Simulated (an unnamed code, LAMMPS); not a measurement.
## A ladder of settings on liquid Fe84P16 (at. %) at 1800 K (62 atoms)

Aim: see how far forces, energy and pressure of liquid Fe84P16 (at. %) at 1800 K (62 atoms) move when the settings change, and what each change costs. A setting counts as converged where the r.m.s. difference of forces stays under 1 % of the r.m.s. force.

Method: Kohn-Sham DFT, PBE, PAW (set soft_2), plane waves, in the unnamed code.

## Step 1: The starting structure

The cell holds 62 atoms: 52 Fe and 10 P. Its edges and angles: a = 9.601 Å, b = 9.601 Å, c = 9.601 Å, α = 90.0°, β = 90.0°, γ = 90.0°. 62 atoms (52 Fe, 10 P) placed at random at 6.11 g/cm³, melted at 2200 K for 10 ps at fixed volume with the EAM Fe-P potential (Ackland et al., J. Phys.: Condens. Matter 16, S2629 (2004)). Snapshot at the end of a hold of 10 ps at 1800 K and zero pressure.

What the set-up can't give: The starting topology of bonds comes from the classical model, and needn't be the one that DFT or experiment would give.

## Step 2: Making the structure

A classical potential makes the cell.

This step: classical MD, EAM Fe-P potential (Ackland et al., J. Phys.: Condens. Matter 16, S2629 (2004)) (LAMMPS 22 Jul 2025 - Update 4).

Input file in.lmp:

```
# melt-quench of Fe52P10
units metal
atom_style atomic
boundary p p p
region box block 0 9.5588 0 9.5588 0 9.5588
create_box 2 box
mass 1 55.8450   # Fe
mass 2 30.9738   # P
create_atoms 1 random 52 175821 NULL overlap 1.74 maxtry 2000
create_atoms 2 random 10 175828 NULL overlap 1.74 maxtry 2000
pair_style eam/fs
pair_coeff * * FeP_mm.eam.fs Fe P
neigh_modify delay 0 every 1 check yes
thermo_style custom step time temp pe press density
thermo_modify norm yes
timestep 0.002
thermo 100
min_style cg
minimize 1e-4 1e-4 200 2000
reset_timestep 0
velocity all create 2200 175822 mom yes dist gaussian
fix lim all nve/limit 0.05
fix lan all langevin 2200 2200 0.2 175823 zero yes
thermo 500
run 1000 post no
unfix lim
unfix lan
thermo 833
fix md all nvt temp 2200 2200 0.2
run 5000 post no
unfix md
thermo 833
fix md all npt temp 2200 1800 0.2 iso 0 0 2
run 2500 post no
# [... 10 lines left out ...]
fix md all npt temp 1800 300 0.2 iso 0 0 2
run 15000 post no
unfix md
thermo 1250
fix md all npt temp 300 300 0.2 iso 0 0 2
run 2500 post no
unfix md
write_dump all custom glass.dump id type xs ys zs modify sort id
```

The run is started by

```
> lmp -in in.lmp -log none -nocite
```

Numbers of over 12 decimals in the logs are rounded to 6 here.

Log:

```text
LAMMPS (22 Jul 2025 - Update 4)
Created orthogonal box = (0 0 0) to (9.5588 9.5588 9.5588)
Created 52 atoms
Created 10 atoms
   Step          Time           Temp          PotEng         Press         Density
         0   0              0             -1.7800317      455063.89      6.1104233
        67   0.134          0             -3.4486959     -73216.823      6.1104233
Minimization stats:
  Stopping criterion = energy tolerance
  Energy initial, next-to-last, final =
     -1.78003170341308  -3.44836937582939  -3.44869588408363
  Force two-norm initial, final = 78.457871 0.46252995
  Iterations, force evaluations = 67 94
   Step          Time           Temp          PotEng         Press         Density
         0   0              2200          -3.4486959     -52002.649      6.1104233
       500   1              2316.9505     -3.172732       17229.336      6.1104233
      1000   2              1796.7525     -3.1548967      36351.767      6.1104233
   Step          Time           Temp          PotEng         Press         Density
      1000   2              1796.7525     -3.1548967      36351.767      6.1104233
      1666   3.332          1946.7015     -3.1605377      33044.623      6.1104233
      2499   4.998          2094.6119     -3.1418704      29491.835      6.1104233
      3332   6.664          2076.0491     -3.1828143      30120.86       6.1104233
      4165   8.33           2181.5921     -3.207224       7305.1719      6.1104233
      4998   9.996          2139.5412     -3.1484092      27637.067      6.1104233
      5831   11.662         2685.5106     -3.2767182      7345.2071      6.1104233
[... 1 line left out ...]
   Step          Time           Temp          PotEng         Press         Density
[... 5 lines left out ...]
   Step          Time           Temp          PotEng         Press         Density
[... 6 lines left out ...]
== T1800: mean square displacement over the hold 17.08 A^2
   Step          Time           Temp          PotEng         Press         Density
[... 11 lines left out ...]
   Step          Time           Temp          PotEng         Press         Density
     28500   57             252.94977     -3.5580481      2907.2072      6.4764103
     28750   57.5           327.01174     -3.555354      -2932.4422      6.5068628
     30000   60             263.77232     -3.5589437      10629.566      6.5936418
     31000   62             309.02682     -3.5538004      3319.3991      6.4936587
```

## Step 3: Plane-wave single point

The first run fixes the reference, at a cutoff of 420 eV.

Input file input.yaml:

```yaml
crystal:
  lattice:
    - [9.60066, 0.0, 0.0]
    - [0.0, 9.60066, 0.0]
    - [0.0, 0.0, 9.60066]
  atoms:
    - { symbol: Fe, position: [0.37396, 0.45628, 0.69856], spin: 2.2 }
    - { symbol: Fe, position: [0.63174, 0.32889, 0.70681], spin: 2.2 }
    - { symbol: Fe, position: [0.2519, 0.46137, 0.47489], spin: 2.2 }
    - { symbol: Fe, position: [0.05118, 0.66751, 0.39027], spin: 2.2 }
    - { symbol: Fe, position: [0.05779, 0.64976, 0.12702], spin: 2.2 }
    - { symbol: Fe, position: [0.42087, 0.53577, 0.19867], spin: 2.2 }
    - { symbol: Fe, position: [0.5844, 0.63916, 0.03959], spin: 2.2 }
    - { symbol: Fe, position: [0.64845, 0.18568, 0.41944], spin: 2.2 }
    - { symbol: Fe, position: [0.82084, 0.45241, 0.70117], spin: 2.2 }
    - { symbol: Fe, position: [0.02476, 0.30431, 0.17585], spin: 2.2 }
    - { symbol: Fe, position: [0.61242, 0.81679, 0.65957], spin: 2.2 }
    - { symbol: Fe, position: [0.42981, 0.2583, 0.13092], spin: 2.2 }
    - { symbol: Fe, position: [0.16442, 0.29231, 0.66016], spin: 2.2 }
    - { symbol: Fe, position: [0.88808, 0.56211, 0.25859], spin: 2.2 }
    - { symbol: Fe, position: [0.20535, 0.48965, 0.23762], spin: 2.2 }
    - { symbol: Fe, position: [0.16755, 0.03988, 0.55207], spin: 2.2 }
    - { symbol: Fe, position: [0.01781, 0.40596, 0.41983], spin: 2.2 }
    - { symbol: Fe, position: [0.49429, 0.85326, 0.91186], spin: 2.2 }
    - { symbol: Fe, position: [0.38069, 0.19118, 0.56766], spin: 2.2 }
    - { symbol: Fe, position: [0.3774, 0.70489, 0.76497], spin: 2.2 }
    - { symbol: Fe, position: [0.31306, 0.64805, 0.99639], spin: 2.2 }
    - { symbol: Fe, position: [0.4841, 0.43927, 0.93592], spin: 2.2 }
    - { symbol: Fe, position: [0.37539, 0.22382, 0.81838], spin: 2.2 }
    - { symbol: Fe, position: [0.28687, 0.11089, 0.32867], spin: 2.2 }
    - { symbol: Fe, position: [0.79984, 0.64343, 0.86767], spin: 2.2 }
    - { symbol: Fe, position: [0.36928, 0.96932, 0.73215], spin: 2.2 }
    - { symbol: Fe, position: [0.39109, 0.84793, 0.15707], spin: 2.2 }
    - { symbol: Fe, position: [0.93744, 0.70523, 0.66624], spin: 2.2 }
    - { symbol: Fe, position: [0.86715, 0.8544, 0.26197], spin: 2.2 }
    - { symbol: Fe, position: [0.21368, 0.77468, 0.59333], spin: 2.2 }
    - { symbol: Fe, position: [0.1301, 0.11503, 0.8371], spin: 2.2 }
    - { symbol: Fe, position: [0.23406, 0.88165, 0.91185], spin: 2.2 }
    - { symbol: Fe, position: [0.7592, 0.64471, 0.47941], spin: 2.2 }
    - { symbol: Fe, position: [0.99812, 0.68309, 0.89585], spin: 2.2 }
    - { symbol: Fe, position: [0.47176, 0.65712, 0.49243], spin: 2.2 }
    - { symbol: Fe, position: [0.65757, 0.89982, 0.42061], spin: 2.2 }
    - { symbol: Fe, position: [0.36916, 0.05462, 0.02689], spin: 2.2 }
    - { symbol: Fe, position: [0.38548, 0.91826, 0.47703], spin: 2.2 }
    - { symbol: Fe, position: [0.09019, 0.52118, 0.64986], spin: 2.2 }
    - { symbol: Fe, position: [0.49806, 0.03354, 0.24613], spin: 2.2 }
    - { symbol: Fe, position: [0.40145, 0.3331, 0.3555], spin: 2.2 }
    - { symbol: Fe, position: [0.74313, 0.39557, 0.06158], spin: 2.2 }
    - { symbol: Fe, position: [0.93834, 0.89282, 0.48169], spin: 2.2 }
    - { symbol: Fe, position: [0.57234, 0.57457, 0.74678], spin: 2.2 }
    - { symbol: Fe, position: [0.97541, 0.4111, 0.93349], spin: 2.2 }
    - { symbol: Fe, position: [0.13239, 0.92565, 0.3037], spin: 2.2 }
    - { symbol: Fe, position: [0.20006, 0.29591, 0.01453], spin: 2.2 }
    - { symbol: Fe, position: [0.2778, 0.72043, 0.32765], spin: 2.2 }
    - { symbol: Fe, position: [0.61104, 0.66628, 0.31583], spin: 2.2 }
    - { symbol: Fe, position: [0.54904, 0.42884, 0.50136], spin: 2.2 }
    - { symbol: Fe, position: [0.05722, 0.88858, 0.76146], spin: 2.2 }
    - { symbol: Fe, position: [0.62707, 0.42382, 0.25784], spin: 2.2 }
    - { symbol: P, position: [0.59674, 0.05391, 0.58639] }
    - { symbol: P, position: [0.96394, 0.094, 0.67428] }
    - { symbol: P, position: [0.99696, 0.89465, 0.08236] }
    - { symbol: P, position: [0.72798, 0.20805, 0.20656] }
    - { symbol: P, position: [0.21267, 0.49678, 0.87166] }
    - { symbol: P, position: [0.60037, 0.24337, 0.94548] }
    - { symbol: P, position: [0.64713, 0.83326, 0.15255] }
    - { symbol: P, position: [0.99728, 0.13465, 0.34521] }
    - { symbol: P, position: [0.77978, 0.41122, 0.46419] }
    - { symbol: P, position: [0.81245, 0.86348, 0.84204] }
magnetization:
  spin_polarized: true
kpoints:
  mp_grid: { grid: [2, 2, 2] }
hamiltonian:
  xc: pbe
scf:
  occupations: { method: cold, width: 0.15 }
  lower_state_search: "off"
output:
  forces: true
  stress: true
  populations: intrinsic
  dos:
    method: { smearing: { sigma: 0.15 } }
    de: 0.1
    projected: { site_lists: { Fe: [Fe], P: [P] } }
  eigenvalues: true
  bader: true
  write_density: true
  write_potential: true
  volumetric_format: npy
  elf: true
```

The run is started by

```
> dft run input.yaml --threads 8 --pin off --max-ram 15872MiB --backend cpu --events-out ev --progress --plain --runs-dir out
```

Log:

```text
Engine: dft, aarch64-unknown-linux-gnu
Pseudopotentials: kind: paw
Pseudopotential: Fe, paw, valence charge 16, recommended cutoff 420 eV (normal), Fe.paw
Pseudopotential: P, paw, valence charge 5, recommended cutoff 420 eV (normal), P.paw
[... 5 lines on functional and potentials left out ...]
Crystal: 62 atoms, lattice volume = 884.918 Å³
Basis set: ecut = 420 eV, 17269 PW (Γ), exchange–correlation on 144×144×144 points (8 copies of the dense FFT grid, shifted against one another)
Bands: 598, of which v1, the nominal top of the filled ones, is band 441 counted from 1 (440 counted from 0)
Symmetry: 1 space group operations
Space group: P1 (ITA 1), of the structure as read, at distance tolerance 9.6e-5 Å
Magnetic group: BNS 1.1 (UNI 1), of the structure as read, at distance tolerance 9.6e-5 Å
k-points: 8
[... 5 lines on functional and potentials left out ...]
Initial density: superposition of atomic densities (chi_scale 0.1, normalization cell)
Starting moments: Σ|m| = 114.4 μB on 52 of 62 sites
Initial wavefunctions: pseudopotential atomic-orbital guess
Functional: x = pbe(κ = 0.804, μ = 0.219515), c = pbe(β = 0.066725)
SCF iter   1: F=—  HF=-240530.259710 eV  |F-HF|=—  |Δ(HF+E_count)|=         —  Δρ=6.89e-2 (↑4.13e-2 ↓6.89e-2)  dr2=3.23e2  dr2_m=9.57e0  M=111.489 μB ∫|m|=114.422 μB  β_m=0.30  ethr=3.10e-3  ⟨swp⟩=5.5  Hψ=33983  notcnv=0  defer=350
preconditioner: auto → Kerker (q_TF=auto, 2.727 Å⁻¹)  [metal: Δε(μ)=0.002 eV  Ē_g=6.240 eV  σ=0.150 eV  W_gap=0.01  n_scr=304 (ndim 8)  ℏωp=26.9 eV  f_vac=0.023  D(μ)=66.98/eV (n_scr^D=738)]
spin=Collinear: Kerker preconditioning applied to the charge; magnetization (m = ρ↑ − ρ↓) channel mixes plain (no charge-response kernel on spin).
SCF iter   2: F=—  HF=-240531.795093 eV  |F-HF|=—  |Δ(HF+E_count)|=    1.54e0  S|Δr|=    0.00e0  Δρ=9.85e-2 (↑8.81e-2 ↓9.85e-2)  dr2=3.26e2  dr2_m=1.02e1  M=98.258 μB ∫|m|=101.712 μB  β_m=0.30  ethr=3.10e-3  ⟨swp⟩=3.0  Hψ=16264  notcnv=0  defer=1419
SCF iter   3: F=—  HF=-240526.391518 eV  |F-HF|=—  |Δ(HF+E_count)|=    5.40e0  S|Δr|=    0.00e0  Δρ=7.33e-2 (↑3.88e-2 ↓7.33e-2)  dr2=2.67e2  dr2_m=6.04e0  M=110.613 μB ∫|m|=114.761 μB  β_m=0.30  ethr=3.10e-3  ⟨swp⟩=3.2  Hψ=24601  notcnv=0  defer=1418
SCF iter   4: F=—  HF=-240518.926891 eV  |F-HF|=—  |Δ(HF+E_count)|=    7.46e0  S|Δr|=    0.00e0  Δρ=4.71e-2 (↑3.48e-2 ↓4.71e-2)  dr2=8.12e1  dr2_m=3.58e0  M=110.450 μB ∫|m|=115.035 μB  β_m=0.30  ethr=3.10e-3  ⟨swp⟩=3.1  Hψ=20559  notcnv=0  defer=1412
SCF iter   5: F=—  HF=-240517.851330 eV  |F-HF|=—  |Δ(HF+E_count)|=    1.08e0  S|Δr|=    0.00e0  Δρ=4.11e-2 (↑2.91e-2 ↓4.11e-2)  dr2=4.66e1  dr2_m=3.11e0  M=111.358 μB ∫|m|=116.248 μB  β_m=0.30  ethr=3.10e-3  ⟨swp⟩=2.8  Hψ=20425  notcnv=0  defer=1407
SCF iter   6: F=—  HF=-240516.728286 eV  |F-HF|=—  |Δ(HF+E_count)|=    1.12e0  S|Δr|=    0.00e0  Δρ=2.14e-2 (↑2.14e-2 ↓2.05e-2)  dr2=9.64e0  dr2_m=2.19e0  M=113.019 μB ∫|m|=118.274 μB  β_m=0.30  ethr=3.10e-3  ⟨swp⟩=3.4  Hψ=12186  notcnv=0  defer=1406
SCF iter   7: F=—  HF=-240516.891286 eV  |F-HF|=—  |Δ(HF+E_count)|=   1.63e-1  S|Δr|=    0.00e0  Δρ=1.72e-2 (↑1.72e-2 ↓1.60e-2)  dr2=5.83e0  dr2_m=1.50e0  M=113.860 μB ∫|m|=119.494 μB  β_m=0.30  ethr=1.09e-3  ⟨swp⟩=2.8  Hψ=10670  notcnv=0  defer=1392
SCF iter   8: F=—  HF=-240517.030164 eV  |F-HF|=—  |Δ(HF+E_count)|=   1.39e-1  S|Δr|=    0.00e0  Δρ=2.02e-2 (↑1.71e-2 ↓2.02e-2)  dr2=1.18e1  dr2_m=9.86e-1  M=113.817 μB ∫|m|=119.809 μB  β_m=0.30  ethr=6.61e-4  ⟨swp⟩=2.5  Hψ=12995  notcnv=0  defer=1388
SCF iter   9: F=—  HF=-240516.820786 eV  |F-HF|=—  |Δ(HF+E_count)|=   2.09e-1  S|Δr|=    0.00e0  Δρ=1.08e-2 (↑1.00e-2 ↓1.08e-2)  dr2=1.03e0  dr2_m=7.37e-1  M=114.640 μB ∫|m|=120.844 μB  β_m=0.30  ethr=6.61e-4  ⟨swp⟩=2.5  Hψ=10403  notcnv=0  defer=1380
[...]
SCF iter  48: F=—  HF=-240517.132423 eV  |F-HF|=—  |Δ(HF+E_count)|=   2.51e-8  S|Δr|=    0.00e0  Δρ=3.40e-6 (↑2.52e-6 ↓3.40e-6)  dr2=3.66e-7  dr2_m=1.43e-8  M=119.318 μB ∫|m|=126.656 μB  β_m=0.22  ethr=3.01e-11  ⟨swp⟩=2.0  Hψ=12950  notcnv=0  defer=1374
SCF iter  49: F=-240517.132423 eV  HF=-240517.132423 eV  |F-HF|=2.11e-8  |Δ(HF+E_count)|=   8.24e-9  S|Δr|=    0.00e0  Δρ=1.26e-6 (↑9.54e-7 ↓1.26e-6)  dr2=2.92e-8  dr2_m=5.18e-9  M=119.318 μB ∫|m|=126.656 μB  ethr=1.13e-11  ⟨swp⟩=14.6  Hψ=67310  notcnv=0
SCF 1 converged in 49 iterations: F = -240517.132423 eV  dr2 = 2.92e-8
[...]
this state was not tested for a lower state beside it, because cold or Methfessel-Paxton smearing, or corrected tetrahedra, fill the levels in a way that the test cannot read (fill_not_monotonic; see scf.lower_state_search)
SCF converged after 49 iterations
Magnetization: 119.3182 μB (500.6591 up, 381.3409 down)
Absolute magnetization: 126.6673 μB (∫|ρ↑−ρ↓|, with the PAW one-centre terms)
Spin contamination: 2.7261 ħ² per cell (⟨S²⟩ above its minimum at these occupations)
Per-site moments (μB) at R_I (Å): [(2.076174, 0.934426), (2.365749, 0.894775), (2.107490, 0.912345), (2.477352, 0.929192), (2.344183, 0.918533), (1.966232, [...]
Free energy (F): -240517.132423 eV
Harris-Foulkes:  -240517.132423 eV  (|F-HF|=2.11e-8)
Internal energy: -240517.174602 eV  (E = F + TS)
E sigma→0 (E₀):  -240517.146483 eV
Entropy (-TS):   0.042179 eV (0.680 meV/atom)
Fermi energy:    13.617043 eV
Step filling:    the computed levels leave a gap of 0.0038 eV = 0.0 smearing widths at the electron count; against every level under it full and every level over it empty, smearing changes F+E_penalty+E_count by +9.129 meV and its σ→0 estimate by -4.931 meV
--- Per-component energies (eV) ---
  E_band       = -14784.359949
  E_kinetic    = 18870.741434
  E_local      = -169046.676855  (includes V_loc(G=0)·N_el)
  E_nonlocal   = 11816.515547
  E_hartree    = 73875.730871
  E_xc         = -6689.458592
  E_vxc        = -8426.321120  (∫ρ·V_xc dr)
  E_paw        = -76819.824923  (= ΣΔE_a)
  E_vpaw       = -15750.157303  (= ΣTr[D̂ρ^β])
  E_aug_tail   = 0.043282  (compensation charges beyond the density's cutoff)
  E_ewald      = -92524.245366
  E_smearing   = 0.042179  (= −TS)
  E_closure    = -0.000000  (closes the sum)
  Σ components = -240517.132423   (vs F -240517.132423, Δ=0.00e0)
--- Forces (eV/Å), atoms counted from 1 ---
  atom   1  Fe    -0.59674740    -0.79388367    -0.66069331
  atom   2  Fe    -1.69385512    -2.09312329     0.65532959
  atom   3  Fe     0.52489464     1.23317250     0.46047679
  atom   4  Fe    -0.08443448     0.37470311     1.52939528
  atom   5  Fe     0.85847470     1.61954100    -0.35112203
  atom   6  Fe     0.57492164     0.38817484    -0.30524526
  atom   7  Fe     0.58912592    -0.47044743    -0.06943648
  atom   8  Fe    -0.29178434     1.52070156    -0.42190730
  atom   9  Fe     1.99261144     1.36278576    -0.40786569
  atom  10  Fe    -1.10780089     0.10536756     0.20224649
  atom  11  Fe     0.53723923     0.51742173     0.33346489
  atom  12  Fe     0.88249741     0.61597265    -0.50259016
  atom  13  Fe    -0.35647019    -0.82814998     0.13611291
  atom  14  Fe    -1.93189596    -1.30299615    -0.38995451
[...]
atom  61  P      0.25114762    -0.86918957    -0.22012148
  atom  62  P      0.32384764     0.23360144    -0.99165964
  max |Σ_I F_I| component: 1.58e-5 eV/Å
--- Stress (GPa, compression-positive) ---
       -5.046014       1.950475       0.488235
        1.950475      -4.994818       0.156104
        0.488235       0.156104      -4.055704
  P = ⅓ Tr σ = -4.6988 GPa (-46.988 kbar)
--- Band table (eV; the first three rows and the last of 16) ---
  k-point 0 ↑: bands = ["-74.9649", "-74.7806", "-74.7740", "-74.7454", [... 582 levels ...], "21.7728", "21.8277", "21.8872", "21.9557", "22.0568", "22.0794", "22.2659", "22.3170", "22.3595", "22.4665", "22.5100", "22.5199"]
[...]
--- intrinsic populations: 62 sites ---
  site symbol       q [e]    m [muB]
     0     Fe     16.0056     2.1075
     1     Fe     15.7887     2.4709
     2     Fe     16.0066     2.1449
[...]
61      P      5.3840    -0.1229
  spilling = -0.000000 (of n_electrons = 882.000000)
--- Bader charges: 62 sites ---
  site symbol  charge [e]  shift [e]    m [muB]
     0     Fe      0.0420     0.0015     2.0879
     1     Fe      0.2859     0.0008     2.5030
     2     Fe     -0.0197     0.0000     2.1287
[...]
61      P     -0.3793     0.0023    -0.0968
  estimated error of the sums over rays = 7.8e-4 e
```

Run time: 21 min. Hardware: 8 threads of Arm Neoverse N1, shared host; peak memory 10 GiB; 2.7 h of CPU time.

The program notes that it cut back its work space to fit the memory limit and the stability of the SCF solution was not settled.

Numbers from this run:

```
free energy                             : -240517.1324 eV
free energy per atom                    : -3879.3086 eV/atom
SCF cycles                              : 49
pressure                                : -4.699 GPa
r.m.s. force component                  : 0.9996 eV/Å
longest force                           : 5.343 eV/Å
Fermi energy                            : 13.62 eV
levels partly filled by over 2 per cent : 161
total moment                            : 119.3 μB
absolute moment                         : 126.7 μB
```

The r.m.s. force component of 1.00 eV/Å and the pressure of -4.7 GPa set the scale for the differences below.

(Part 1 of 3 ends here.)

[Logs are printed without paths, hosts, clocks, repeated set-up lines and the standing remarks that a program may print on its own settings, such as how far it seeks lower states.]

[Hosts, paths, dates, database ids (printed as entryN), source tags and the programs' standing remarks are cut or masked in the printed files.]
